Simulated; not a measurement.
# A ladder of settings on the unslipped end of a generalised stacking fault on (111) (shuffle set) of a GaAs-GaSb solid solution (48 atoms), part 2 of 2

Aim: see how far forces, energy and pressure of the unslipped end of a generalised stacking fault on (111) (shuffle set) of a GaAs-GaSb solid solution (48 atoms) move when the settings change, and what each change costs. A setting counts as converged where the r.m.s. difference of forces stays under 1 % of the r.m.s. force.

Kohn-Sham DFT, PBE, PAW (set soft_2), plane waves.

The cell: 24 Ga, 10 Sb and 14 As. The host structure and its lattice constant were typed by rule, without a check against the phase diagram. Spin–orbit coupling is left out.

So far. Step 10 (Cutoff 250 eV): Forces differ from the reference by 17 meV/Å r.m.s., 3.4 % of their size, over a tolerance of 1 %; the energy by +1048 meV/atom and the pressure by -0.87 GPa. The setting is coarser than the default on purpose. Step 11 (A changed input): The fault in the input: a moment without spin polarisation (crystal.atoms[0].spin = 2.0 and starting moments = "other"). The fix is to switch spin polarisation on, or take the moment out.

## Step 13: What the reference run shows (continued)

ELF in the cb plane at fractional x = 0.000, with atoms of Ga and Sb and As within 0.2 Å of it. It is the smooth field of the valence electrons, not physical close to the nuclei.

Values, 10 rows by 16 columns, each cell a mean:
```
0.04 0.05 0.05 0.30 0.17 0.33 0.38 0.16 0.37 0.04 0.04 0.06 0.03 0.23 0.17 0.28
0.19 0.23 0.31 0.50 0.53 0.35 0.38 0.42 0.28 0.04 0.18 0.24 0.24 0.56 0.60 0.33
0.23 0.15 0.49 0.22 0.27 0.29 0.07 0.14 0.06 0.05 0.24 0.15 0.45 0.55 0.56 0.32
0.23 0.11 0.48 0.14 0.19 0.28 0.02 0.04 0.02 0.05 0.23 0.10 0.46 0.47 0.43 0.31
0.53 0.35 0.41 0.39 0.41 0.20 0.05 0.18 0.17 0.21 0.52 0.36 0.37 0.57 0.59 0.21
0.60 0.62 0.13 0.22 0.24 0.05 0.11 0.25 0.23 0.56 0.61 0.65 0.15 0.17 0.22 0.05
0.26 0.54 0.10 0.02 0.03 0.01 0.13 0.17 0.14 0.63 0.28 0.53 0.13 0.02 0.03 0.01
0.53 0.54 0.07 0.06 0.13 0.09 0.28 0.38 0.25 0.56 0.53 0.55 0.09 0.05 0.13 0.08
0.39 0.26 0.03 0.17 0.26 0.33 0.47 0.46 0.47 0.20 0.40 0.29 0.04 0.17 0.27 0.29
0.04 0.03 0.02 0.21 0.14 0.31 0.34 0.08 0.37 0.05 0.04 0.04 0.02 0.20 0.16 0.26
```
Columns run along c (16.0 Å, from fractional 0.21 to 1.00 of the cell), rows up along b (7.2 Å). Atoms in or near the plane, at fractional coordinates: Ga at (0.94, 0.00), As at (0.23, 0.33), Ga at (0.27, 0.67), Sb at (0.40, 0.67), Ga at (0.44, 0.00), Sb at (0.56, 0.00), Ga at (0.60, 0.33), As at (0.73, 0.33), Ga at (0.77, 0.67), As at (0.90, 0.67).

Mean Löwdin charges: As -0.03, Ga -0.10, Sb +0.39 e. Charges this small depend on the projection, at times even in sign. The charge on Ga changes by +0.099 e for each As neighbour that takes the place of another kind, on average. Mean Bader charges: As -0.68, Ga +0.53, Sb -0.31 e. Just under the Fermi level the largest share is As p (44 % of the projected weight), just over it Ga s (43 % of the projected weight).

## Step 14: Local order

Bonds and neighbours are counted at the geometry of the runs.

Density 5.46 g/cm³, 24.96 Å³ an atom.

Pair distribution functions g(r), in bins of 0.2 Å:

```tsv
r (Å)	total	Ga-Ga	Ga-As	Ga-Sb	As-As	As-Sb	Sb-Sb
2.50	6.20	0.00	12.40	12.40	0.00	0.00	0.00
2.70	0.00	0.00	0.00	0.00	0.00	0.00	0.00
2.90	0.00	0.00	0.00	0.00	0.00	0.00	0.00
3.10	0.00	0.00	0.00	0.00	0.00	0.00	0.00
3.30	0.00	0.00	0.00	0.00	0.00	0.00	0.00
3.50	0.00	0.00	0.00	0.00	0.00	0.00	0.00
3.70	0.00	0.00	0.00	0.00	0.00	0.00	0.00
3.90	0.00	0.00	0.00	0.00	0.00	0.00	0.00
4.10	7.00	13.95	0.00	0.00	13.70	14.40	13.40
4.30	0.00	0.00	0.00	0.00	0.00	0.00	0.00
4.50	0.00	0.00	0.00	0.00	0.00	0.00	0.00
4.70	0.00	0.00	0.00	0.00	0.00	0.00	0.00
4.90	5.10	0.00	10.15	10.15	0.00	0.00	0.00
5.10	0.00	0.00	0.00	0.00	0.00	0.00	0.00
5.30	0.00	0.00	0.00	0.00	0.00	0.00	0.00
5.50	0.00	0.00	0.00	0.00	0.00	0.00	0.00
5.70	0.00	0.00	0.00	0.00	0.00	0.00	0.00
5.90	1.75	3.49	0.00	0.00	3.27	3.79	3.06
6.10	0.00	0.00	0.00	0.00	0.00	0.00	0.00
6.30	2.92	0.00	5.85	5.85	0.00	0.00	0.00
6.50	0.01	0.00	0.03	0.00	0.00	0.00	0.00
6.70	0.00	0.00	0.00	0.00	0.00	0.00	0.00
6.90	0.00	0.00	0.00	0.00	0.00	0.00	0.00
7.10	4.64	9.25	0.00	0.00	9.50	9.05	9.65
7.30	0.01	0.03	0.00	0.00	0.00	0.00	0.00
7.50	1.89	0.00	3.79	3.74	0.00	0.00	0.00
7.70	0.88	0.00	1.74	1.77	0.00	0.00	0.00
7.90	0.00	0.00	0.00	0.00	0.00	0.00	0.00
```

Bonds by pair of elements; cutoffs follow the first minimum of g(r), held within bounds set by covalent radii, and pairs that aren't listed don't count as bonded:

```tsv
pair A-B	cutoff (Å)	bonds	mean length (Å)	spread (Å)	shortest (Å)	B about A	A about B
Ga-As	2.98	56	2.53	0.015	2.50	2.33	4
Ga-Sb	3.05	40	2.53	0.015	2.50	1.67	4
```

How many atoms have how many bonded neighbours:

```tsv
element	mean	4
As	4	14
Ga	4	24
Sb	4	10
```

Rings of the network by King's shortest-path rule, up to 12 atoms, one path for each pair of neighbours; H, halogens, alkali and alkaline-earth atoms are left out, and the last column divides by all other atoms, bonded or not:

```tsv
ring size (atoms)	rings	per network atom
6	95	1.98
```

Counting bonds as in the table, all As atoms have 4, all Ga atoms have 4 and all Sb atoms have 4 bonded neighbours. All rings counted have 6 atoms.

Local excerpt of 10 atoms (numbers count through the whole input) about Ga3, which bears the longest force; x, y, z are measured from there.

```tsv
atom	x	y	z	distance (Å)	bonds	Löwdin charge (e)	Fx	Fy	Fz (eV/Å)
Ga3	0.00	0.00	0.00	0.00	4	-0.13	-0.94	0.83	0.93
Sb2	0.00	-2.37	-0.83	2.51	4	0.40	0.04	0.08	-0.23
As10	-2.06	1.21	-0.84	2.53	4	-0.03	-0.08	-0.04	0.16
As4	-0.01	0.03	2.54	2.54	4	-0.03	0.02	0.04	-0.16
Sb22	2.07	1.22	-0.84	2.54	4	0.38	0.11	-0.13	0.25
Ga23	2.06	-3.55	0.01	4.10	4	-0.13	1.19	0.43	0.84
Ga11	-2.06	-3.56	0.00	4.11	4	-0.04	-1.17	-0.71	0.56
Ga1	0.01	-2.37	-3.37	4.12	4	-0.23	0.77	0.53	-0.32
Ga25	2.08	-1.16	3.36	4.12	4	-0.03	-0.11	-0.05	-0.93
Ga9	-2.07	1.21	-3.35	4.12	4	-0.24	0.09	-0.05	1.16
```

The column of bonds counts only the pairs Ga-As within 2.98 Å, Ga-Sb within 3.05 Å; other neighbours, such as metal atoms beside each other in a compound, aren't counted, and periodic images can show an atom twice.

## Step 15: What came out

| Property | Result |
| --- | --- |
| free energy per atom | -4658.9918 eV/atom |
| density | 5.46 g/cm³ |
| pressure | 3.615 GPa |
| r.m.s. force component | 0.5006 eV/Å |
| wall time of the 9 DFT runs | 9.6 min |

In words: No finished run tests a higher cutoff or a denser k-mesh on its own, so convergence there is open, and in a cell without a clear gap sampling can be the largest error. Of the numerical variants, support functions medium (0.11 %) and support functions low (0.12 %) stay within 1 % of the reference; cutoff 250 eV (3.4 %), cutoff 200 eV (12 %) and Γ point alone (39 %) lie over 1 %. Among the changes of functional, dispersion, potentials or spin set against this reference, functional PBEsol moves the forces most, by 17 meV/Å r.m.s. (3.3 %). Differences between support functions and plane waves include what basis error the plane-wave run still has.

Levels near the Fermi energy are neither full nor empty under the smearing, so no gap is quoted. Counting bonds as in the table, all As atoms have 4, all Ga atoms have 4 and all Sb atoms have 4 bonded neighbours.

What to keep in mind: The geometry was built by rule, was displaced at random and isn't relaxed at this level: its force components are 0.50 eV/Å r.m.s. The pressure of 3.6 GPa belongs to a cell and atoms that aren't relaxed at this level.

Wall times in the study that this comes from, which may hold more runs than are used here (Ga12Sb5As7, 48 atoms), all on 4 threads of Intel Xeon Platinum 8488C (Sapphire Rapids), shared host:

| run | level | k-mesh | cutoff | wall time |
| --- | --- | --- | --- | --- |
| SCF and DOS | PBE | 2×2×1 | 420 eV | 3.2 min |
| SCF | PBE, low-accuracy support functions | 2×2×1 | 420 eV | 89 s |
| SCF and DOS | PBE+D3(BJ) | 2×2×1 | 420 eV | 46 s |
| SCF and DOS (altered settings) | PBE | 1×1×1 | 420 eV | 11 s |
| SCF | PBE, medium-accuracy support functions | 2×2×1 | 420 eV | 1.7 min |
| SCF and DOS | PBEsol | 2×2×1 | 420 eV | 46 s |
| SCF and DOS (altered settings) | PBE | 2×2×1 | 200 eV | 19 s |
| SCF and DOS | RPBE | 2×2×1 | 420 eV | 47 s |
| SCF and DOS (altered settings) | PBE | 2×2×1 | 250 eV | 24 s |

[Logs are printed without paths, hosts, clocks, repeated set-up lines and the standing remarks that a program may print on its own settings, such as how far it seeks lower states.]

[Hosts, paths, dates, database ids (printed as entryN), source tags and the programs' standing remarks are cut or masked in the printed files.]
